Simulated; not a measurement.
# F on V(110): change of the work function, part 4 of 5

How does F on the longbridge site change the work function of V(110) as the layer fills?

unnamed code; plane-wave DFT, r2SCAN, unnamed-code PAW (the session's first sound run).

So far, work function, upper face (eV): step 2 (the clean slab) 4.79; step 3 (17 atoms, coverage 0.25 ML, cell 2x2) 4.55; step 4 (18 atoms, coverage 0.5 ML, cell 2x2) 4.36; step 5 (5 atoms, coverage 1 ML, cell 1x1) 5.81.

## Step 7: The 0.25 ML cell at another level of theory, cutoff 1500 eV, functional PBE

This step: plane-wave DFT, PBE, JTH PAW (unnamed code).

System of this step: V16F (F/V(110)). The cell holds 17 atoms: 16 V and 1 F. Cell: a = 5.231 Å, b = 5.231 Å, c = 25.601 Å, α = 90.0°, β = 90.0°, γ = 70.5°. Vacuum lies along c.

The geometry is kept and the functional is PBE; other changes against the main runs: JTH PAW files and cutoff 500 → 1500.

File input.yaml:

```yaml
crystal:
  lattice:
    - [4.2709249584, -3.02, 0.0]
    - [4.2709249584, 3.02, 0.0]
    - [0.0, 0.0, 25.6008159162]
  atoms:
    - { symbol: V, position: [0.0, 0.0, 0.3515512955] }
    - { symbol: V, position: [0.25, 0.25, 0.43496514] }
    - { symbol: V, position: [0.0, 0.0, 0.515187372] }
    - { symbol: V, position: [0.2596591003, 0.2596591003, 0.5916540081] }
    - { symbol: V, position: [0.0, 0.5, 0.3515512955] }
    - { symbol: V, position: [0.25, 0.75, 0.43496514] }
    - { symbol: V, position: [0.0, 0.5, 0.516341227] }
    - { symbol: V, position: [0.2595290687, 0.7404709313, 0.5943189506] }
    - { symbol: V, position: [0.5, 0.0, 0.3515512955] }
    - { symbol: V, position: [0.75, 0.25, 0.43496514] }
    - { symbol: V, position: [0.5, 0.0, 0.516341227] }
    - { symbol: V, position: [0.7404709313, 0.2595290687, 0.5943189506] }
    - { symbol: V, position: [0.5, 0.5, 0.3515512955] }
    - { symbol: V, position: [0.75, 0.75, 0.43496514] }
    - { symbol: V, position: [0.5, 0.5, 0.5140598774] }
    - { symbol: V, position: [0.7403408997, 0.7403408997, 0.5916540081] }
    - { symbol: F, position: [0.0, 0.0, 0.6433755075] }
kpoints:
  mp_grid: { grid: [6, 6, 1] }
hamiltonian:
  xc: pbe
  pseudopotentials: { kind: paw, source: jth }
scf:
  occupations: { method: fermi_dirac, width: 0.1 }
  convergence: { dr2_threshold: 1.0e-08 }
efield:
  axis: 3
  dipole_correction: true
  ramp_position: 0.97
  ramp_width: 0.06
output:
  write_potential: true
  write_density: true
  volumetric_format: npy
```

Run with:

```sh
dft run input.yaml --threads 4 --pin off --max-ram 12288MiB --backend cpu --events-out ev --progress --plain --runs-dir out
```

Numbers of over 12 decimals in the logs are rounded to 6 here.

Log:

```text
Warning: <dir> the checks of this V dataset prove no rule for summing its radial tables, as where they were carried onto another mesh than they were made on, and Gregory's rule is taken, under which a leading mesh point left out moves its sums only by what lay on the interval it spanned. That does not make them correct, and they differ from Quantum ESPRESSO's on this file; a re-export a fraction of a mesh step off can move them. hamiltonian.pseudopotentials.radial_quadrature: simpson_from_first_knot sums it by `pw.x`'s rule; on a PAW file no value gives `pw.x`'s numbers. What more to know: hamiltonian.pseudopotentials.radial_quadrature, in the input reference
Warning: <dir> the checks of this F dataset prove no rule for summing its radial tables, as where they were carried onto another mesh than they were made on, and Gregory's rule is taken, under which a leading mesh point left out moves its sums only by what lay on the interval it spanned. That does not make them correct, and they differ from Quantum ESPRESSO's on this file; a re-export a fraction of a mesh step off can move them. hamiltonian.pseudopotentials.radial_quadrature: simpson_from_first_knot sums it by `pw.x`'s rule; on a PAW file no value gives `pw.x`'s numbers. What more to know: hamiltonian.pseudopotentials.radial_quadrature, in the input reference
[...]
Crystal: 17 atoms, lattice volume = 660.409 Å³
Basis set: ecut = 1500 eV, 87201 PW (Γ)
Bands: 129, of which v1, the nominal top of the filled ones, is band 108 counted from 1 (107 counted from 0)
Symmetry: 4 space group operations
[...]
k-points: 13 of 36
[...]
SCF iter   1: F=—  HF=-47414.462835 eV  |F-HF|=—  |Δ(HF+E_count)|=         —  Δρ=7.84e-2  dr2=3.55e2  ethr=3.10e-3  p=-0.000 e·Å  D=-5.23e-9 V/Å  ΔV_dip=0.00 eV  dr2_dipole=1.43e1  V_vac-E_F(+/−)=9.08/9.08 eV  ⟨swp⟩=6.7  Hψ=8487  notcnv=0
[...]
SCF iter  13: F=-47395.121438 eV  HF=-47395.121438 eV  |F-HF|=1.89e-9  |Δ(HF+E_count)|=   3.11e-8  Δρ=6.35e-7  dr2=4.13e-9  ethr=4.65e-12  p=0.044 e·Å  D=1.21e-2 V/Å  ΔV_dip=-0.31 eV  dr2_dipole=1.96e-16  V_vac-E_F(+/−)=4.47/4.78 eV  ⟨swp⟩=17.0  Hψ=7757  notcnv=0
SCF 1 converged in 13 iterations: F = -47395.121438 eV  dr2 = 4.13e-9
[...]
SCF converged after 13 iterations
Free energy (F): -47395.121438 eV
[...]
Internal energy: -47394.273463 eV  (E = F + TS)
E sigma→0 (E₀):  -47394.697451 eV
Entropy (-TS):   -0.847975 eV (-49.881 meV/atom)
Fermi energy:    2.725725 eV
Dipole field:    D = 0.012057 V/Å  (p = 0.044004 e·Å, saw-weighted, corrected)
Work function:   Φ+ = 4.4732 eV   Φ− = 4.7819 eV
[...]
--- Band table (eV; the first three rows and the last of 13) ---
  k-point 0: bands = [... 104 lower, 2.7534, 2.8409, 2.9957, 3.0512, 3.1490, 3.2192, 3.8964, 3.9065, ... 17 higher]
  k-point 1: bands = [... 104 lower, 2.6099, 2.7086, 2.9043, 2.9873, 3.1409, 3.2790, 3.3485, 3.5264, ... 17 higher]
  k-point 2: bands = [... 104 lower, 2.4650, 2.5377, 2.5483, 2.6386, 2.7408, 2.7633, 2.8371, 2.9596, ... 17 higher]
  k-point 12: bands = [... 104 lower, 2.6686, 2.8593, 2.8656, 2.9206, 2.9397, 2.9643, 2.9689, 3.0215, ... 17 higher]
```

The job ended after 7.6 min (4 threads of Arm Neoverse V1, shared host; peak memory 10 GiB).

Reading the cycles: dr2 is the Hartree energy of the density residual (eV), the measure of convergence; HF is the Harris–Foulkes estimate of the energy, which meets the free energy F at convergence.

Numbers from this step:

```
energy at zero smearing        : -47394.6975 eV
work function, upper face      : 4.473 eV
work function, lower face      : 4.782 eV
dipole along the normal        : 0.04400 e·Å
step between the vacuum levels : -0.3087 eV
```

The work function comes to 4.47 eV, -0.07 eV from the first level.

## Step 8: The 0.25 ML cell at another level of theory, cutoff 420 eV, functional LDA

This step: plane-wave DFT, LDA, unnamed-code PAW (unnamed code).

The geometry is kept and the functional is LDA; other changes against the main runs: cutoff 500 → 420.

input.yaml: that of step 7 with these lines changed.

```diff
@@ -26,4 +26,3 @@
 hamiltonian:
-  xc: pbe
-  pseudopotentials: { kind: paw, source: jth }
+  xc: lda
 scf:
```

Log:

```text
[...]
Crystal: 17 atoms, lattice volume = 660.409 Å³
Basis set: ecut = 420 eV, 12881 PW (Γ)
Bands: 129, of which v1, the nominal top of the filled ones, is band 108 counted from 1 (107 counted from 0)
Symmetry: 4 space group operations
[...]
k-points: 13 of 36
[...]
SCF iter   1: F=—  HF=-46553.954627 eV  |F-HF|=—  |Δ(HF+E_count)|=         —  Δρ=1.64e-2  dr2=2.28e1  ethr=1.77e-3  p=0.074 e·Å  D=2.03e-2 V/Å  ΔV_dip=-0.52 eV  dr2_dipole=8.52e0  V_vac-E_F(+/−)=4.69/5.21 eV  ⟨swp⟩=9.8  Hψ=8513  notcnv=0  defer=1
[...]
SCF iter  10: F=-46553.698279 eV  HF=-46553.698279 eV  |F-HF|=1.64e-9  |Δ(HF+E_count)|=   1.63e-7  Δρ=7.12e-7  dr2=4.25e-9  ethr=4.65e-12  p=0.034 e·Å  D=9.35e-3 V/Å  ΔV_dip=-0.24 eV  dr2_dipole=5.40e-10  V_vac-E_F(+/−)=4.76/5.00 eV  ⟨swp⟩=7.7  Hψ=6008  notcnv=0
SCF 1 converged in 10 iterations: F = -46553.698279 eV  dr2 = 4.25e-9
[...]
SCF converged after 10 iterations
Free energy (F): -46553.698279 eV
[...]
Internal energy: -46552.853137 eV  (E = F + TS)
E sigma→0 (E₀):  -46553.275708 eV
Entropy (-TS):   -0.845142 eV (-49.714 meV/atom)
Fermi energy:    2.311962 eV
Dipole field:    D = 0.009368 V/Å  (p = 0.034190 e·Å, saw-weighted, corrected)
Work function:   Φ+ = 4.7647 eV   Φ− = 5.0045 eV
[...]
--- Band table (eV; the first three rows and the last of 13) ---
  k-point 0: bands = [... 104 lower, 2.3337, 2.4376, 2.5596, 2.6286, 2.7210, 2.8222, 3.5243, 3.5278, ... 17 higher]
  k-point 1: bands = [... 104 lower, 2.1968, 2.2980, 2.4871, 2.5783, 2.7092, 2.8508, 2.9606, 3.1572, ... 17 higher]
  k-point 2: bands = [... 104 lower, 2.0409, 2.1249, 2.1428, 2.2366, 2.3168, 2.3758, 2.4430, 2.5707, ... 17 higher]
  k-point 12: bands = [... 104 lower, 2.2466, 2.4324, 2.4433, 2.5038, 2.5128, 2.5345, 2.5401, 2.5898, ... 17 higher]
```

It took 58 s on 4 threads; peak memory 2.4 GiB; 3.7 min of CPU time.

Numbers from this step:

```yaml
energy_at_zero_smearing: -46553.2757 eV
work_function_upper_face: 4.765 eV
work_function_lower_face: 5.005 eV
dipole_along_the_normal: 0.03419 e·Å
step_between_the_vacuum_levels: -0.2398 eV
```

The work function comes to 4.76 eV, +0.22 eV from the first level.

## Step 9: The 0.25 ML cell at another level of theory, cutoff 420 eV, functional PBE

This step: plane-wave DFT, PBE, unnamed-code PAW (unnamed code).

The geometry is kept and the functional is PBE; other changes against the main runs: cutoff 500 → 420.

input.yaml: that of step 8 with these lines changed.

```diff
@@ -26,3 +26,3 @@
 hamiltonian:
-  xc: lda
+  xc: pbe
 scf:
```

Log:

```text
[...]
Crystal: 17 atoms, lattice volume = 660.409 Å³
Basis set: ecut = 420 eV, 12881 PW (Γ)
Bands: 129, of which v1, the nominal top of the filled ones, is band 108 counted from 1 (107 counted from 0)
Symmetry: 4 space group operations
[...]
k-points: 13 of 36
[...]
k-point 0: bands = [... 104 lower, 2.6258, 2.7112, 2.8672, 2.9223, 3.0213, 3.0891, 3.7656, 3.7777, ... 17 higher]
  k-point 1: bands = [... 104 lower, 2.4811, 2.5798, 2.7745, 2.8579, 3.0133, 3.1518, 3.2190, 3.3960, ... 17 higher]
  k-point 2: bands = [... 104 lower, 2.3358, 2.4091, 2.4184, 2.5085, 2.6120, 2.6329, 2.7073, 2.8295, ... 17 higher]
  k-point 12: bands = [... 104 lower, 2.5410, 2.7320, 2.7377, 2.7932, 2.8125, 2.8379, 2.8422, 2.8956, ... 17 higher]
[key lines of the parts left out:]
SCF converged after 10 iterations
Free energy (F): -47401.373638 eV
Fermi energy:    2.596885 eV
Dipole field:    D = 0.012336 V/Å  (p = 0.045023 e·Å, saw-weighted, corrected)
Work function:   Φ+ = 4.4726 eV   Φ− = 4.7885 eV
```

Wall time 57 s (4 threads); peak memory 2.4 GiB.

The work function comes to 4.47 eV, -0.07 eV from the first level.

## Step 10: The 0.25 ML cell at another level of theory, cutoff 420 eV, functional RPBE

This step: plane-wave DFT, RPBE, unnamed-code PAW (unnamed code).

The geometry is kept and the functional is RPBE; other changes against the main runs: cutoff 500 → 420.

input.yaml: that of step 9 with these lines changed.

```diff
@@ -26,3 +26,3 @@
 hamiltonian:
-  xc: pbe
+  xc: rpbe
 scf:
```

Log:

```text
[...]
Crystal: 17 atoms, lattice volume = 660.409 Å³
Basis set: ecut = 420 eV, 12881 PW (Γ)
Bands: 129, of which v1, the nominal top of the filled ones, is band 108 counted from 1 (107 counted from 0)
Symmetry: 4 space group operations
[...]
k-points: 13 of 36
[...]
k-point 0: bands = [... 104 lower, 2.7543, 2.8396, 3.0016, 3.0515, 3.1525, 3.2119, 3.8769, 3.8917, ... 17 higher]
  k-point 1: bands = [... 104 lower, 2.6092, 2.7074, 2.9005, 2.9860, 3.1469, 3.2851, 3.3358, 3.5080, ... 17 higher]
  k-point 2: bands = [... 104 lower, 2.4650, 2.5356, 2.5433, 2.6300, 2.7413, 2.7515, 2.8280, 2.9466, ... 17 higher]
  k-point 12: bands = [... 104 lower, 2.6716, 2.8635, 2.8681, 2.9219, 2.9442, 2.9701, 2.9742, 3.0287, ... 17 higher]
[key lines of the parts left out:]
SCF converged after 11 iterations
Free energy (F): -47474.517520 eV
Fermi energy:    2.723848 eV
Dipole field:    D = 0.013280 V/Å  (p = 0.048466 e·Å, saw-weighted, corrected)
Work function:   Φ+ = 4.3281 eV   Φ− = 4.6681 eV
```

Wall time 57 s (4 threads); peak memory 2.4 GiB.

The work function comes to 4.33 eV, -0.22 eV from the first level.

## Step 11: Comparing the runs

Times are for 4 threads of Arm Neoverse V1, shared host. Results by setting:

```csv
no.,functional,"work function, upper face (eV)",dipole along the normal (e·Å),time,memory (GiB)
1,pbe,4.473,0.04400,7.6 min,10
2,lda,4.765,0.03419,58 s,2.4
3,pbe,4.473,0.04502,57 s,2.4
4,rpbe,4.328,0.04847,57 s,2.4
```

## Step 12: The same run with other settings: basis.xc_grid = 1

This step: plane-wave DFT, r2SCAN, unnamed-code PAW (unnamed code).

System of this step: V4F (F/V(110)). The cell holds 5 atoms: 4 V and 1 F. Cell: a = 2.615 Å, b = 2.615 Å, c = 25.601 Å, α = 90.0°, β = 90.0°, γ = 70.5°. Vacuum lies along c.

A run with a changed input: it repeats the earlier run at 1 ML with basis.xc_grid to 1.

input.yaml, the sections that differ from step 10:

```yaml
crystal:
  lattice:
    - [2.1354624792, -1.51, 0.0]
    - [2.1354624792, 1.51, 0.0]
    - [0.0, 0.0, 25.6008159162]
  atoms:
    - { symbol: V, position: [0.0, 0.0, 0.3515512955] }
    - { symbol: V, position: [0.5, 0.5, 0.43496514] }
    - { symbol: V, position: [0.0, 0.0, 0.5156990336] }
    - { symbol: V, position: [0.5, 0.5, 0.5914420179] }
    - { symbol: F, position: [0.0, 0.0, 0.6484487045] }
kpoints:
  mp_grid: { grid: [12, 12, 1] }
hamiltonian:
  xc: r2scan
relax:
  f_tol: 0.02
  max_steps: 60
  constraints: [{ sites: [0, 1] }]
output:
  bader: true
  write_potential: true
  write_density: true
  volumetric_format: npy
basis:
  xc_grid: 1
# scf, efield: as in step 10
```

Log:

```text
[...]
Crystal: 5 atoms, lattice volume = 165.102 Å³
Basis set: ecut = 500 eV, 4211 PW (Γ)
Bands: 36, of which v1, the nominal top of the filled ones, is band 30 counted from 1 (29 counted from 0)
Symmetry: 4 space group operations
[...]
k-points: 43 of 144
[...]
SCF iter   1: F=—  HF=-12477.514568 eV  |F-HF|=—  |Δ(HF+E_count)|=         —  Δρ=1.54e-2  dr2=2.20e0  dr2_τ=1.30e-1  ethr=1.77e-3  p=-0.061 e·Å  D=-6.67e-2 V/Å  ΔV_dip=1.71 eV  dr2_dipole=7.69e-1  V_vac-E_F(+/−)=6.56/4.86 eV  ⟨swp⟩=7.9  Hψ=7259  notcnv=0
[...]
SCF iter  11: F=-12477.595048 eV  HF=-12477.595048 eV  |F-HF|=1.08e-8  |Δ(HF+E_count)|=   1.05e-8  Δρ=1.01e-6  dr2=2.45e-9  dr2_τ=4.89e-11  ethr=1.69e-11  p=-0.076 e·Å  D=-8.36e-2 V/Å  ΔV_dip=2.14 eV  dr2_dipole=2.00e-10  V_vac-E_F(+/−)=7.06/4.92 eV  ⟨swp⟩=11.1  Hψ=10652  notcnv=0
SCF 1 converged in 11 iterations: F = -12477.595048 eV  dr2 = 2.45e-9
[...]
relax step   1: F+E_penalty+E_count = -12477.59504847 eV  Δ(F+E_penalty+E_count) = +0.000e0 eV  max|allowed force component| = 2.519e0 eV/Å  Δτ_max = 0.0000 Å  (11 SCF iters, accepted)
[...]
SCF iter   1: F=—  HF=-12477.544179 eV  |F-HF|=—  |Δ(HF+E_count)|=         —  Δρ=1.14e-2  dr2=2.00e0  dr2_τ=5.54e-1  ethr=3.10e-3  p=-0.076 e·Å  D=-8.36e-2 V/Å  ΔV_dip=2.14 eV  dr2_dipole=6.68e-1  V_vac-E_F(+/−)=6.99/4.85 eV  ⟨swp⟩=3.3  Hψ=3408  notcnv=0
[...]
SCF iter  10: F=-12477.760805 eV  HF=-12477.760805 eV  |F-HF|=3.63e-9  |Δ(HF+E_count)|=   1.34e-8  Δρ=7.34e-7  dr2=9.91e-10  dr2_τ=5.20e-11  ethr=1.69e-11  p=-0.042 e·Å  D=-4.66e-2 V/Å  ΔV_dip=1.19 eV  dr2_dipole=2.15e-10  V_vac-E_F(+/−)=6.11/4.92 eV  ⟨swp⟩=10.2  Hψ=10541  notcnv=0
SCF 2 converged in 10 iterations: F = -12477.760805 eV  dr2 = 9.91e-10
[...]
relax step   2: F+E_penalty+E_count = -12477.76080470 eV  Δ(F+E_penalty+E_count) = -1.658e-1 eV  max|allowed force component| = 8.372e-1 eV/Å  Δτ_max = 0.0816 Å  (10 SCF iters, accepted)
[...]
SCF iter   9: F=-12477.785600 eV  HF=-12477.785600 eV  |F-HF|=1.01e-8  |Δ(HF+E_count)|=   1.37e-8  Δρ=1.84e-6  dr2=5.77e-9  dr2_τ=2.54e-10  ethr=1.69e-11  p=-0.033 e·Å  D=-3.56e-2 V/Å  ΔV_dip=0.91 eV  dr2_dipole=1.00e-10  V_vac-E_F(+/−)=5.82/4.91 eV  ⟨swp⟩=10.5  Hψ=10860  notcnv=0
SCF 3 converged in 9 iterations: F = -12477.785600 eV  dr2 = 5.77e-9
relax step   3: F+E_penalty+E_count = -12477.78559989 eV  Δ(F+E_penalty+E_count) = -2.480e-2 eV  max|allowed force component| = 1.278e-1 eV/Å  Δτ_max = 0.0864 Å  (9 SCF iters, accepted)
[...]
relax step   4: F+E_penalty+E_count = -12477.78757879 eV  Δ(F+E_penalty+E_count) = -1.979e-3 eV  max|allowed force component| = 2.873e-2 eV/Å  Δτ_max = 0.0319 Å  (8 SCF iters, accepted)
SCF iter   1: F=—  HF=-12477.786864 eV  |F-HF|=—  |Δ(HF+E_count)|=         —  Δρ=4.81e-4  dr2=1.72e-3  dr2_τ=1.66e-3  ethr=1.81e-5  p=-0.032 e·Å  D=-3.52e-2 V/Å  ΔV_dip=0.90 eV  dr2_dipole=2.92e-4  V_vac-E_F(+/−)=5.81/4.91 eV  ⟨swp⟩=2.0  Hψ=2615  notcnv=0
[...]
SCF iter   7: F=-12477.787635 eV  HF=-12477.787635 eV  |F-HF|=2.08e-9  |Δ(HF+E_count)|=   4.44e-9  Δρ=6.86e-7  dr2=5.22e-10  dr2_τ=5.51e-11  ethr=1.69e-11  p=-0.032 e·Å  D=-3.50e-2 V/Å  ΔV_dip=0.90 eV  dr2_dipole=3.08e-11  V_vac-E_F(+/−)=5.81/4.91 eV  ⟨swp⟩=10.3  Hψ=10412  notcnv=0
SCF 5 converged in 7 iterations: F = -12477.787635 eV  dr2 = 5.22e-10
relax step   5: F+E_penalty+E_count = -12477.78763497 eV  Δ(F+E_penalty+E_count) = -5.618e-5 eV  max|allowed force component| = 3.224e-4 eV/Å  Δτ_max = 0.0036 Å  (7 SCF iters, accepted)
[...]
the search or the solves at the SCF's close seem to have found levels that the self-consistency loop had missed (the run counts 1). By its estimate they hold 6.72e-12 electrons. The energies and the density leave them out; if the run goes on with those levels, later outputs use occupations computed again with them
[...]
SCF iter   2: F=-12477.787635 eV  HF=-12477.787635 eV  |F-HF|=3.81e-9  |Δ(HF+E_count)|=   2.18e-9  Δρ=5.81e-7  dr2=6.47e-10  dr2_τ=2.86e-11  ethr=1.00e-12  p=-0.032 e·Å  D=-3.50e-2 V/Å  ΔV_dip=0.90 eV  dr2_dipole=2.49e-11  V_vac-E_F(+/−)=5.81/4.91 eV  ⟨swp⟩=9.7  Hψ=9326  notcnv=0
SCF 6 converged in 2 iterations: F = -12477.787635 eV  dr2 = 6.47e-10
[...]
SCF converged after 2 iterations
Free energy (F): -12477.787635 eV
[...]
Internal energy: -12477.615049 eV  (E = F + TS)
E sigma→0 (E₀):  -12477.701342 eV
Entropy (-TS):   -0.172586 eV (-34.517 meV/atom)
Fermi energy:    2.466495 eV
Dipole field:    D = -0.035000 V/Å  (p = -0.031934 e·Å, saw-weighted, corrected)
Work function:   Φ+ = 5.8094 eV   Φ− = 4.9134 eV
[...]
--- Forces (eV/Å), atoms counted from 1 ---
  atom   1  V      0.00000000     0.00000000     0.59764558
  atom   2  V      0.00000000     0.00000000    -0.60286943
  atom   3  V      0.00000000     0.00000000     0.00024672
  atom   4  V      0.00000000     0.00000000    -0.00030088
  atom   5  F      0.00000000     0.00000000     0.00023965
  max |Σ_I F_I| component: 5.04e-3 eV/Å
--- Band table (eV; the first three rows and the last of 43) ---
  k-point 0: bands = [... 26 lower, 2.0318, 2.1994, 2.3078, 2.7484, 2.8469, 3.0543, 3.3169, 4.0887, ... 2 higher]
  k-point 1: bands = [... 26 lower, 2.0391, 2.1538, 2.2275, 2.7006, 2.8538, 3.0114, 3.1651, 4.0848, ... 2 higher]
  k-point 2: bands = [... 26 lower, 1.9166, 2.0220, 2.1201, 2.3866, 2.5410, 3.1593, 3.3849, 4.0056, ... 2 higher]
  k-point 42: bands = [... 26 lower, 1.6018, 1.8414, 2.8144, 3.6829, 4.1332, 4.2809, 4.3778, 4.8571, ... 2 higher]
--- Relaxed structure (5 steps of the walk, 5 accepted, 0 SCFs on fresh bases) ---
  F+E_penalty+E_count = -12477.78763497 eV   max|allowed force component| = 3.224e-4 eV/Å
  atoms:
    - { symbol: V, position: [0.0, 0.0, 0.3515512955] }
    - { symbol: V, position: [0.5, 0.5, 0.43496514] }
    - { symbol: V, position: [0.0, 0.0, 0.514453] }
    - { symbol: V, position: [0.5, 0.5, 0.596943] }
    - { symbol: F, position: [0.0, 0.0, 0.648680] }
--- Bader charges: 5 sites ---
  site symbol  charge [e]  shift [e]
     0      V     -0.1190     0.0001
     1      V      0.0989     0.0001
     2      V      0.1787     0.0008
     3      V      0.5722     0.0008
     4      F     -0.7309     0.0000
  estimated error of the sums over rays = 6.2e-4 e
```

The job ended after 77 s (4 threads; peak memory 0.73 GiB; 5.1 min of CPU time).

Relaxation path:

```csv
step,energy less that of the first step (eV),largest force component (eV/Å)
1,0.0000,2.5195
2,-0.1658,0.8372
3,-0.1906,0.1278
4,-0.1925,0.0287
5,-0.1926,0.0003
```

Forces are held to the 4 operations that the run works with; a distortion that breaks them can't arise in this run.

The atoms that moved most (Å):

```csv
atom,dx,dy,dz,length
V4,0.000,0.000,0.141,0.141
V3,0.000,0.000,-0.032,0.032
F5,0.000,0.000,0.006,0.006
```

Final coordinates:

```xyz
5
Lattice="2.1355 -1.5100 0.0000 2.1355 1.5100 0.0000 0.0000 0.0000 25.6008" Properties=species:S:1:pos:R:3
V     0.0000    0.0000    9.0000
V     2.1355    0.0000   11.1355
V     0.0000    0.0000   13.1704
V     2.1355    0.0000   15.2822
F     0.0000    0.0000   16.6067
```

This step gave:

* energy at zero smearing: -12477.7013 eV
* work function, upper face: 5.809 eV
* work function, lower face: 4.913 eV
* dipole along the normal: -0.03193 e·Å
* step between the vacuum levels: 0.8960 eV

```csv
quantity,this run,earlier run,difference
"work function, upper face (eV)",5.809,5.812,-0.0028
"work function, lower face (eV)",4.913,4.908,0.0054
dipole along the normal (e·Å),-0.03193,-0.03222,2.9e-4
```

What moves beyond 0.01 in its unit (for the dipole 0.5 % and 5e-5 e·Å): dipole along the normal (+0.000291 e·Å).

(Continued in part 5 of 5.)

[Logs are printed without paths, hosts, clocks, repeated set-up lines and the standing remarks that a program may print on its own settings, such as how far it seeks lower states.]

[Hosts, paths, dates, database ids (printed as entryN), source tags and the programs' standing remarks are cut or masked in the printed files.]

[Maps of the electrostatic potential energy from the unnamed code leave out the sawtooth potential of an applied field or a dipole correction, so their vacuum need not be flat; planar profiles and work functions include it.]
